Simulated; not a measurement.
**linear Fe chain: one bond drawn out**

How fast does the current decay across a gap in a linear Fe chain?

Calculated with an electronic-structure code; DFT RPBE, plane waves, PAW; relaxation of a chain's period, in the first sound run; inputs show where later runs differ.

## 1. Set-up

The cell holds 1 atom: 1 Fe. Its edges and angles: a = 7.500 Å, b = 7.500 Å, c = 2.455 Å, α = 90.0°, β = 90.0°, γ = 90.0°. Vacuum lies along a and b. The structure's axis is c.

## 2. Relaxing the period

Band widths follow the bond lengths, so the chain is relaxed first. The atoms and the third cell vector are free; the box across stays fixed as vacuum. Moments are seeded so that a magnetic state can form if it lies lower. A Fermi-Dirac smearing is set since the result may be a metal. The pressure printed is a third of the stress's trace over the whole box, vacuum included; only the stress along the axis is relaxed.

input.yaml

```yaml
crystal:
  lattice:
    - [7.5, 0.0, 0.0]
    - [0.0, 7.5, 0.0]
    - [0.0, 0.0, 2.4552]
  atoms:
    - { symbol: Fe, position: [0.5, 0.5, 0.0], spin: 3.0 }
magnetization:
  spin_polarized: true
kpoints:
  mp_grid: { grid: [1, 1, 33] }
scf:
  occupations: { method: fermi_dirac, width: 0.05 }
hamiltonian:
  xc: rpbe
relax:
  cell: { fix: [a, b, alpha, beta, gamma] }
  max_steps: 60
```

The run is started by

```console
$ dft run input.yaml --threads 4 --pin off --max-ram 8192MiB --backend cpu --events-out ev --progress --plain --runs-dir out
```

Numbers of over 12 decimals in the logs are rounded to 6 here.

What it wrote:

```text
Engine: dft, aarch64-unknown-linux-gnu
Pseudopotentials: kind: paw
Pseudopotential: Fe, paw, valence charge 16, recommended cutoff 420 eV (normal), Fe.paw
Functional definition: RPBE
  parameter kappa = 0.804
  parameter beta = 0.066725
  exchange = rpbe_x(kappa = kappa, mu = beta*pi^2/3)
  correlation = pbe_c(beta = beta)
Crystal: 1 atoms, lattice volume = 138.105 Å³
Basis set: ecut = 420 eV, 2681 PW (Γ), exchange–correlation on 108×108×36 points (8 copies of the dense FFT grid, shifted against one another)
Bands: 14, of which v1, the nominal top of the filled ones, is band 8 counted from 1 (7 counted from 0)
Symmetry: 16 space group operations
Space group: P4/mmm (ITA 123), of the structure as read, at distance tolerance 5.2e-5 Å
Magnetic group: BNS 123.339 (UNI 999), of the structure as read, at distance tolerance 5.2e-5 Å
k-points: 17 of 33
Non-local potential: Fe, projectors of the file, l = 0: 3, l = 1: 2, l = 2: 3, l = 3: 1
PAW form: soft (Blöchl's): semilocal exchange-correlation on the pseudo side does not see the compensation charge
PAW frozen core: Fe, regenerated for the run's functional, and the local potential with it (the file was generated under x = pbe(κ = 0.804, μ = 0.219515), c = pbe(β = 0.066725))
PAW one-centre angular grid: Fe, 590 points (default); XC on 64 Gauss nodes
Initial density: superposition of atomic densities (neutral atoms: chi_scale 0, normalization atom)
Starting moments: Σ|m| = 3 μB on 1 of 1 site
Initial wavefunctions: pseudopotential atomic-orbital guess
Functional: x = rpbe, c = pbe(β = 0.066725)
SCF iter   1: F=—  HF=-4481.596794 eV  |F-HF|=—  |Δ(HF+E_count)|=         —  Δρ=2.92e-2 (↑2.92e-2 ↓1.71e-2)  dr2=1.33e0  dr2_m=4.61e-1  M=3.440 μB ∫|m|=3.447 μB  β_m=0.30  ethr=3.10e-3  ⟨swp⟩=5.4  Hψ=2695  notcnv=0
Mixer restart at iter 1: flushing history
preconditioner: auto → LDOS  [metal: Δε(μ)=0.009 eV  Ē_g=5.716 eV  σ=0.050 eV  W_gap=0.04  n_scr=20 (ndim 8)  ℏωp=8.9 eV  f_vac=0.670  D(μ)=4.96/eV (n_scr^D=28)]
spin=Collinear: LDOS preconditioning applied to the charge; magnetization (m = ρ↑ − ρ↓) channel mixes plain (no charge-response kernel on spin).
SCF iter   2: F=—  HF=-4481.899320 eV  |F-HF|=—  |Δ(HF+E_count)|=   3.03e-1  Δρ=1.68e-2 (↑1.68e-2 ↓1.43e-2)  dr2=4.22e-1  dr2_m=2.43e-1  M=3.475 μB ∫|m|=3.485 μB  β_m=0.55  ethr=3.10e-3  ⟨swp⟩=2.5  Hψ=1074  notcnv=0  defer=6
SCF iter   3: F=—  HF=-4482.302841 eV  |F-HF|=—  |Δ(HF+E_count)|=   4.04e-1  Δρ=3.92e-3 (↑3.57e-3 ↓3.92e-3)  dr2=2.02e-2  dr2_m=1.07e-2  M=3.421 μB ∫|m|=3.445 μB  β_m=0.59  ethr=2.64e-3  ⟨swp⟩=2.9  Hψ=875  notcnv=0  defer=6
SCF iter   4: F=—  HF=-4482.352523 eV  |F-HF|=—  |Δ(HF+E_count)|=         —  Δρ=1.99e-3 (↑1.13e-3 ↓1.99e-3)  dr2=2.10e-3  dr2_m=1.79e-3  M=3.405 μB ∫|m|=3.433 μB  β_m=0.59  ethr=1.26e-4  ⟨swp⟩=3.1  Hψ=1075  notcnv=0  defer=6
Mixer restart at iter 4: flushing history
SCF iter   5: F=—  HF=-4482.359303 eV  |F-HF|=—  |Δ(HF+E_count)|=   6.78e-3  Δρ=1.27e-3 (↑5.57e-4 ↓1.27e-3)  dr2=6.28e-4  dr2_m=7.47e-4  M=3.398 μB ∫|m|=3.426 μB  β_m=0.79  ethr=1.31e-5  ⟨swp⟩=2.2  Hψ=855  notcnv=0  defer=6
SCF iter   6: F=—  HF=-4482.362982 eV  |F-HF|=—  |Δ(HF+E_count)|=   3.68e-3  Δρ=4.01e-4 (↑2.92e-4 ↓4.01e-4)  dr2=1.88e-4  dr2_m=5.99e-5  M=3.396 μB ∫|m|=3.424 μB  β_m=0.84  ethr=3.92e-6  ⟨swp⟩=2.3  Hψ=965  notcnv=0  defer=6
SCF iter   7: F=—  HF=-4482.363085 eV  |F-HF|=—  |Δ(HF+E_count)|=   1.03e-4  Δρ=2.64e-4 (↑2.09e-4 ↓2.64e-4)  dr2=1.25e-4  dr2_m=2.12e-5  M=3.395 μB ∫|m|=3.424 μB  β_m=0.86  ethr=1.18e-6  ⟨swp⟩=2.0  Hψ=938  notcnv=0  defer=6
SCF iter   8: F=—  HF=-4482.363087 eV  |F-HF|=—  |Δ(HF+E_count)|=   2.57e-6  Δρ=1.46e-4 (↑5.87e-5 ↓1.46e-4)  dr2=2.73e-5  dr2_m=6.49e-6  M=3.396 μB ∫|m|=3.424 μB  β_m=0.87  ethr=7.80e-7  ⟨swp⟩=2.1  Hψ=761  notcnv=0  defer=6
SCF iter   9: F=—  HF=-4482.363084 eV  |F-HF|=—  |Δ(HF+E_count)|=   3.00e-6  Δρ=5.86e-5 (↑1.68e-5 ↓5.86e-5)  dr2=3.88e-6  dr2_m=9.36e-7  M=3.396 μB ∫|m|=3.424 μB  β_m=0.93  ethr=1.70e-7  ⟨swp⟩=2.2  Hψ=767  notcnv=0  defer=6
SCF iter  10: F=—  HF=-4482.363087 eV  |F-HF|=—  |Δ(HF+E_count)|=   2.37e-6  Δρ=1.39e-5 (↑5.86e-6 ↓1.39e-5)  dr2=1.45e-7  dr2_m=7.79e-8  M=3.396 μB ∫|m|=3.424 μB  β_m=0.94  ethr=2.42e-8  ⟨swp⟩=2.0  Hψ=875  notcnv=0  defer=6
SCF iter  11: F=—  HF=-4482.363086 eV  |F-HF|=—  |Δ(HF+E_count)|=   7.92e-7  Δρ=6.47e-6 (↑1.32e-6 ↓6.47e-6)  dr2=1.54e-8  dr2_m=1.50e-8  M=3.396 μB ∫|m|=3.424 μB  β_m=0.97  ethr=9.06e-10  ⟨swp⟩=2.5  Hψ=865  notcnv=0  defer=6
SCF iter  12: F=-4482.363085 eV  HF=-4482.363086 eV  |F-HF|=2.84e-7  |Δ(HF+E_count)|=  2.73e-10  Δρ=9.52e-7 (↑2.26e-7 ↓9.52e-7)  dr2=5.21e-10  dr2_m=3.00e-10  M=3.396 μB ∫|m|=3.424 μB  ethr=9.60e-11  ⟨swp⟩=1.9  Hψ=1652  notcnv=0
SCF 1 converged in 12 iterations: F = -4482.363085 eV  dr2 = 5.21e-10
  greatest PAW one-centre occupation: 1.004 electrons in one spin orbital (limit 2), on the Fe atom at site 0 (counted from 0), in its partial waves of l = 1
relax step   1: F+E_penalty+E_count = -4482.36308550 eV  Δ(F+E_penalty+E_count) = +0.000e0 eV  max|allowed force component| = 0.000e0 eV/Å  Δτ_max = 0.0000 Å  P = -0.692 GPa  Ω = 138.105 Å³  fix = [a, b, alpha, beta, gamma]  reactions: a -0.184, b -0.184 GPa  (12 SCF iters, dr2 threshold 1.00e-7 eV, accepted)
Crystal: 1 atoms, lattice volume = 135.205 Å³
Basis set: ecut = 420 eV, 2625 PW (Γ), exchange–correlation on 108×108×36 points (8 copies of the dense FFT grid, shifted against one another)
Initial density: handed on by an earlier stage of this run
Starting moments: Σ|m| = 3 μB on 1 of 1 site; this step starts from the density that it was given
Initial wavefunctions: those handed on with the density
iter 1 solved again at ethr=1.78e-5 eV; its pass at ethr=3.10e-3 eV (dr2=2.85e-3 eV) is discarded
SCF iter   1: F=—  HF=-4482.389033 eV  |F-HF|=—  |Δ(HF+E_count)|=         —  Δρ=1.54e-3 (↑6.83e-4 ↓1.54e-3)  dr2=3.21e-3  dr2_m=4.92e-4  M=3.394 μB ∫|m|=3.418 μB  β_m=0.65  ethr=1.78e-5  ⟨swp⟩=1.7  Hψ=3041  notcnv=0
preconditioner: auto → LDOS  [metal: Δε(μ)=0.046 eV  Ē_g=5.784 eV  σ=0.050 eV  W_gap=0.22  n_scr=8 (ndim 8)  ℏωp=9.0 eV  f_vac=0.700  D(μ)=2.47/eV (n_scr^D=12)]
spin=Collinear: LDOS preconditioning applied to the charge; magnetization (m = ρ↑ − ρ↓) channel mixes plain (no charge-response kernel on spin).
SCF iter   2: F=—  HF=-4482.388675 eV  |F-HF|=—  |Δ(HF+E_count)|=   3.58e-4  Δρ=4.93e-4 (↑2.39e-4 ↓4.93e-4)  dr2=1.54e-4  dr2_m=8.49e-5  M=3.393 μB ∫|m|=3.417 μB  β_m=0.54  ethr=1.78e-5  ⟨swp⟩=2.1  Hψ=832  notcnv=0
[...]
SCF iter   6: F=—  HF=-4482.403493 eV  |F-HF|=—  |Δ(HF+E_count)|=   2.07e-6  Δρ=2.43e-5 (↑1.99e-5 ↓2.43e-5)  dr2=4.22e-7  dr2_m=3.90e-7  M=3.374 μB ∫|m|=3.391 μB  β_m=0.94  ethr=5.11e-9  ⟨swp⟩=2.8  Hψ=1000  notcnv=0
SCF iter   7: F=—  HF=-4482.403493 eV  |F-HF|=—  |Δ(HF+E_count)|=   6.37e-7  Δρ=1.24e-5 (↑1.76e-6 ↓1.24e-5)  dr2=1.14e-7  dr2_m=4.37e-8  M=3.374 μB ∫|m|=3.391 μB  β_m=0.97  ethr=2.64e-9  ⟨swp⟩=2.6  Hψ=872  notcnv=0
SCF iter   8: F=—  HF=-4482.403494 eV  |F-HF|=—  |Δ(HF+E_count)|=   8.67e-8  Δρ=3.57e-6 (↑1.21e-6 ↓3.57e-6)  dr2=2.38e-8  dr2_m=2.28e-9  M=3.374 μB ∫|m|=3.391 μB  β_m=0.98  ethr=7.15e-10  ⟨swp⟩=2.9  Hψ=796  notcnv=0
SCF iter   9: F=-4482.403493 eV  HF=-4482.403493 eV  |F-HF|=5.97e-8  |Δ(HF+E_count)|=   3.12e-8  Δρ=1.24e-6 (↑2.18e-7 ↓1.24e-6)  dr2=1.40e-9  dr2_m=3.85e-10  M=3.374 μB ∫|m|=3.391 μB  ethr=1.49e-10  ⟨swp⟩=3.0  Hψ=1582  notcnv=0
SCF 3 converged in 9 iterations: F = -4482.403493 eV  dr2 = 1.40e-9
relax step   3: F+E_penalty+E_count = -4482.40349344 eV  Δ(F+E_penalty+E_count) = -1.462e-2 eV  max|allowed force component| = 0.000e0 eV/Å  Δτ_max = 0.0000 Å  P = -0.063 GPa  Ω = 130.067 Å³  energy of the carried Pulay correction = +5.058e-4 eV  fix = [a, b, alpha, beta, gamma]  reactions: a -0.191, b -0.191 GPa  (9 SCF iters, dr2 threshold 1.00e-7 eV, accepted)
[...]
relax step   4: F+E_penalty+E_count = -4482.40393158 eV  Δ(F+E_penalty+E_count) = -4.381e-4 eV  max|allowed force component| = 0.000e0 eV/Å  Δτ_max = 0.0000 Å  P = -0.125 GPa  Ω = 130.844 Å³  energy of the carried Pulay correction = +4.555e-4 eV  fix = [a, b, alpha, beta, gamma]  reactions: a -0.191, b -0.191 GPa  (8 SCF iters, dr2 threshold 9.48e-8 eV, accepted)
Basis set: ecut = 420 eV, 2527 PW (Γ), exchange–correlation on 108×108×32 points (8 copies of the dense FFT grid, shifted against one another)
Initial wavefunctions: pseudopotential atomic-orbital guess (no wavefunctions were taken with the density)
iter 1 solved again at ethr=8.39e-8 eV; its pass at ethr=3.10e-3 eV (dr2=1.34e-5 eV) is discarded
SCF iter   1: F=—  HF=-4482.403360 eV  |F-HF|=—  |Δ(HF+E_count)|=         —  Δρ=6.30e-5 (↑3.59e-5 ↓6.30e-5)  dr2=7.83e-6  dr2_m=3.47e-7  M=3.381 μB ∫|m|=3.399 μB  β_m=0.65  ethr=8.39e-8  ⟨swp⟩=3.1  Hψ=3970  notcnv=0
preconditioner: auto → LDOS  [metal: Δε(μ)=0.052 eV  Ē_g=5.954 eV  σ=0.050 eV  W_gap=0.26  n_scr=8 (ndim 8)  ℏωp=9.2 eV  f_vac=0.704  D(μ)=2.50/eV (n_scr^D=12)]
spin=Collinear: LDOS preconditioning applied to the charge; magnetization (m = ρ↑ − ρ↓) channel mixes plain (no charge-response kernel on spin).
SCF iter   2: F=—  HF=-4482.403362 eV  |F-HF|=—  |Δ(HF+E_count)|=   1.10e-6  Δρ=4.67e-5 (↑4.67e-5 ↓2.72e-5)  dr2=5.47e-6  dr2_m=1.49e-7  M=3.381 μB ∫|m|=3.399 μB  β_m=0.59  ethr=4.89e-8  ⟨swp⟩=2.0  Hψ=789  notcnv=0
SCF iter   3: F=—  HF=-4482.403361 eV  |F-HF|=—  |Δ(HF+E_count)|=   9.03e-7  Δρ=1.35e-5 (↑1.35e-5 ↓1.23e-5)  dr2=2.85e-7  dr2_m=1.15e-7  M=3.381 μB ∫|m|=3.399 μB  β_m=0.64  ethr=3.42e-8  ⟨swp⟩=2.0  Hψ=597  notcnv=0
SCF iter   4: F=—  HF=-4482.403359 eV  |F-HF|=—  |Δ(HF+E_count)|=   1.29e-6  Δρ=1.10e-5 (↑1.10e-5 ↓2.88e-6)  dr2=1.91e-7  dr2_m=3.31e-8  M=3.381 μB ∫|m|=3.399 μB  β_m=0.71  ethr=1.78e-9  ⟨swp⟩=2.3  Hψ=876  notcnv=0
SCF iter   5: F=—  HF=-4482.403360 eV  |F-HF|=—  |Δ(HF+E_count)|=   3.64e-7  Δρ=1.83e-6 (↑1.83e-6 ↓1.59e-6)  dr2=1.60e-9  dr2_m=2.79e-9  M=3.381 μB ∫|m|=3.399 μB  β_m=0.76  ethr=1.19e-9  ⟨swp⟩=2.0  Hψ=686  notcnv=0
SCF iter   6: F=—  HF=-4482.403360 eV  |F-HF|=—  |Δ(HF+E_count)|=   7.91e-9  Δρ=1.74e-6 (↑1.74e-6 ↓1.03e-6)  dr2=1.59e-9  dr2_m=1.64e-9  M=3.381 μB ∫|m|=3.399 μB  β_m=0.88  ethr=1.00e-11  ⟨swp⟩=2.5  Hψ=777  notcnv=0
SCF iter   7: F=—  HF=-4482.403360 eV  |F-HF|=—  |Δ(HF+E_count)|=   9.41e-9  Δρ=7.90e-7 (↑1.22e-7 ↓7.90e-7)  dr2=4.05e-10  dr2_m=1.57e-10  M=3.381 μB ∫|m|=3.399 μB  β_m=0.75  ethr=9.96e-12  ⟨swp⟩=2.9  Hψ=790  notcnv=0
SCF iter   8: F=—  HF=-4482.403360 eV  |F-HF|=—  |Δ(HF+E_count)|=   6.95e-9  Δρ=3.02e-7 (↑9.08e-8 ↓3.02e-7)  dr2=2.67e-11  dr2_m=4.03e-11  M=3.381 μB ∫|m|=3.399 μB  β_m=0.87  ethr=2.53e-12  ⟨swp⟩=3.0  Hψ=826  notcnv=0
SCF iter   9: F=—  HF=-4482.403360 eV  |F-HF|=—  |Δ(HF+E_count)|=  5.54e-10  Δρ=1.16e-7 (↑1.16e-7 ↓6.77e-8)  dr2=1.02e-11  dr2_m=6.89e-12  M=3.381 μB ∫|m|=3.399 μB  β_m=0.71  ethr=1.00e-12  ⟨swp⟩=3.0  Hψ=814  notcnv=0
SCF iter  10: F=—  HF=-4482.403360 eV  |F-HF|=—  |Δ(HF+E_count)|=  4.98e-10  Δρ=1.82e-8 (↑1.82e-8 ↓1.13e-8)  dr2=5.46e-13  dr2_m=9.19e-14  M=3.381 μB ∫|m|=3.399 μB  β_m=0.76  ethr=1.00e-12  ⟨swp⟩=2.2  Hψ=566  notcnv=0
SCF iter  11: F=-4482.403360 eV  HF=-4482.403360 eV  |F-HF|=2.91e-11  |Δ(HF+E_count)|=  1.82e-12  Δρ=1.45e-8 (↑3.51e-9 ↓1.45e-8)  dr2=1.96e-13  dr2_m=8.53e-14  M=3.381 μB ∫|m|=3.399 μB  ethr=1.00e-12  ⟨swp⟩=3.6  Hψ=1690  notcnv=0
SCF 5 converged in 11 iterations: F = -4482.403360 eV  dr2 = 1.96e-13
relax step   5: F+E_penalty+E_count = -4482.40335976 eV  Δ(F+E_penalty+E_count) = +5.718e-4 eV  max|allowed force component| = 0.000e0 eV/Å  Δτ_max = 0.0000 Å  P = -0.122 GPa  Ω = 130.844 Å³  fix = [a, b, alpha, beta, gamma]  reactions: a -0.189, b -0.189 GPa  stress off target by 1.23e-2 GPa on what of the cell is left free  SCF on the basis re-selected at this cell (its energy is not comparable with the rows above)  (11 SCF iters)
basis re-selected at this cell: Δ(F+E_penalty+E_count) = +5.718e-4 eV, ΔP = +0.004 GPa vs the last step (what re-selecting the basis moved, of the pressure what is left beyond the Pulay correction that the steps carried, after the strain that the cell walked since its last selection, with what the two solves' SCF thresholds leave and, on support functions, any second-order correction that the steps lacked; it is no measure of the basis error at this ecutwfc). The dense FFT grid was sized anew with the basis: this SCF ran on 54×54×16 points, the steps before it on 54×54×18, so part of this shift can come from that change (see relax.cell in the input reference). [rest of the remark cut]
SCF converged after 11 iterations
Magnetization: 3.3807 μB (9.6903 up, 6.3097 down)
Absolute magnetization: 3.3986 μB (∫|ρ↑−ρ↓|, with the PAW one-centre terms)
Spin contamination: 0.0238 ħ² per cell (⟨S²⟩ above its minimum at these occupations)
Per-site moments (μB) at R_I (Å): [(3.051830, 0.959523)]
Free energy (F): -4482.403360 eV
Harris-Foulkes:  -4482.403360 eV  (|F-HF|=2.91e-11)
Internal energy: -4482.382889 eV  (E = F + TS)
E sigma→0 (E₀):  -4482.393125 eV
Entropy (-TS):   -0.020470 eV (-20.470 meV/atom)
Fermi energy:    -1.759453 eV
--- Per-component energies (eV) ---
  E_band       = -539.625343
  E_kinetic    = 344.710213
  E_local      = -5660.604718  (includes V_loc(G=0)·N_el)
  E_nonlocal   = 228.854356
  E_hartree    = 2501.771382
  E_xc         = -113.059671
  E_vxc        = -144.615110  (∫ρ·V_xc dr)
  E_paw        = -1378.689830  (= ΣΔE_a)
  E_vpaw       = -311.513725  (= ΣTr[D̂ρ^β])
  E_aug_tail   = 0.000837  (compensation charges beyond the density's cutoff)
  E_ewald      = -405.317339
  E_core_change = -0.048119  (= ΣΔE_core)
  E_smearing   = -0.020470  (= −TS)
  E_closure    = 0.000000  (closes the sum)
  Σ components = -4482.403360   (vs F -4482.403360, Δ=0.00e0)
--- Forces (eV/Å), atoms counted from 1 ---
  atom   1  Fe     0.00000000    -0.00000000     0.00000000
  max |Σ_I F_I| component: 2.52e-29 eV/Å
--- Stress (GPa, compression-positive) ---
       -0.188503       0.000000       0.000000
        0.000000      -0.188503       0.000000
        0.000000       0.000000       0.012338
  P = ⅓ Tr σ = -0.1216 GPa (-1.216 kbar)
--- Relaxed structure (4 steps of the walk, 4 accepted, 1 SCFs on fresh bases) ---
  F+E_penalty+E_count = -4482.40335976 eV   max|allowed force component| = 0.000e0 eV/Å   (the final SCF, on the basis selected at the relaxed cell)
  cell:  # Å, volume = 130.8440 Å³
    - [7.5, 0.0, 0.0]
    - [0.0, 7.5, 0.0]
    - [0.0, 0.0, 2.326116]
  atoms:
    - { symbol: Fe, position: [0.5, 0.5, 0.0] }
```

It took 8.1 s on 4 threads of Arm Neoverse V1, shared host; peak memory 0.41 GiB; 28 s of CPU time.

Relaxation path:

| step | energy less that of the first step (eV) | largest force component (eV/Å) | pressure (GPa) | volume (Å³) |
| --- | --- | --- | --- | --- |
| 1 | 0.0000 | 0.0000 | -0.69 | 138.10 |
| 2 | -0.0258 | 0.0000 | -0.49 | 135.21 |
| 3 | -0.0404 | 0.0000 | -0.06 | 130.07 |
| 4 | -0.0408 | 0.0000 | -0.13 | 130.84 |
| 5* | -0.0403 | 0.0000 | -0.12 | 130.84 |

Relaxation steps marked * repeat the geometry before them on a plane-wave basis chosen anew for their cell, so energy and pressure can jump there.

| cell as run | before | after | change |
| --- | --- | --- | --- |
| c (Å) | 2.455 | 2.326 | -5.3 % |

The relaxed structure:

```cif
data_structure
_symmetry_space_group_name_H-M 'P 1'
_symmetry_Int_Tables_number 1
_cell_length_a 7.5000
_cell_length_b 7.5000
_cell_length_c 2.3261
_cell_angle_alpha 90.000
_cell_angle_beta 90.000
_cell_angle_gamma 90.000
_cell_volume 130.84
loop_
_atom_site_label
_atom_site_type_symbol
_atom_site_fract_x
_atom_site_fract_y
_atom_site_fract_z
_atom_site_occupancy
Fe1 Fe 0.50000 0.50000 0.00000 1
```

This step gave:

* energy at zero smearing: -4482.3931 eV
* total moment: 3.381 μB
* absolute moment: 3.399 μB
* cell length along the wire: 2.326 Å

Site moment by atom:

| atom | site moment (μB) |
| --- | --- |
| Fe1 | 3.05 |

The cell's length comes to 2.326 Å with an absolute moment of 3.40 μB a cell.

(Part 1 of 5 ends here.)

[Logs are printed without paths, hosts, clocks, repeated set-up lines and the standing remarks that a program may print on its own settings, such as how far it seeks lower states.]

[Hosts, paths, dates, database ids (printed as entryN), source tags and the programs' standing remarks are cut or masked in the printed files.]
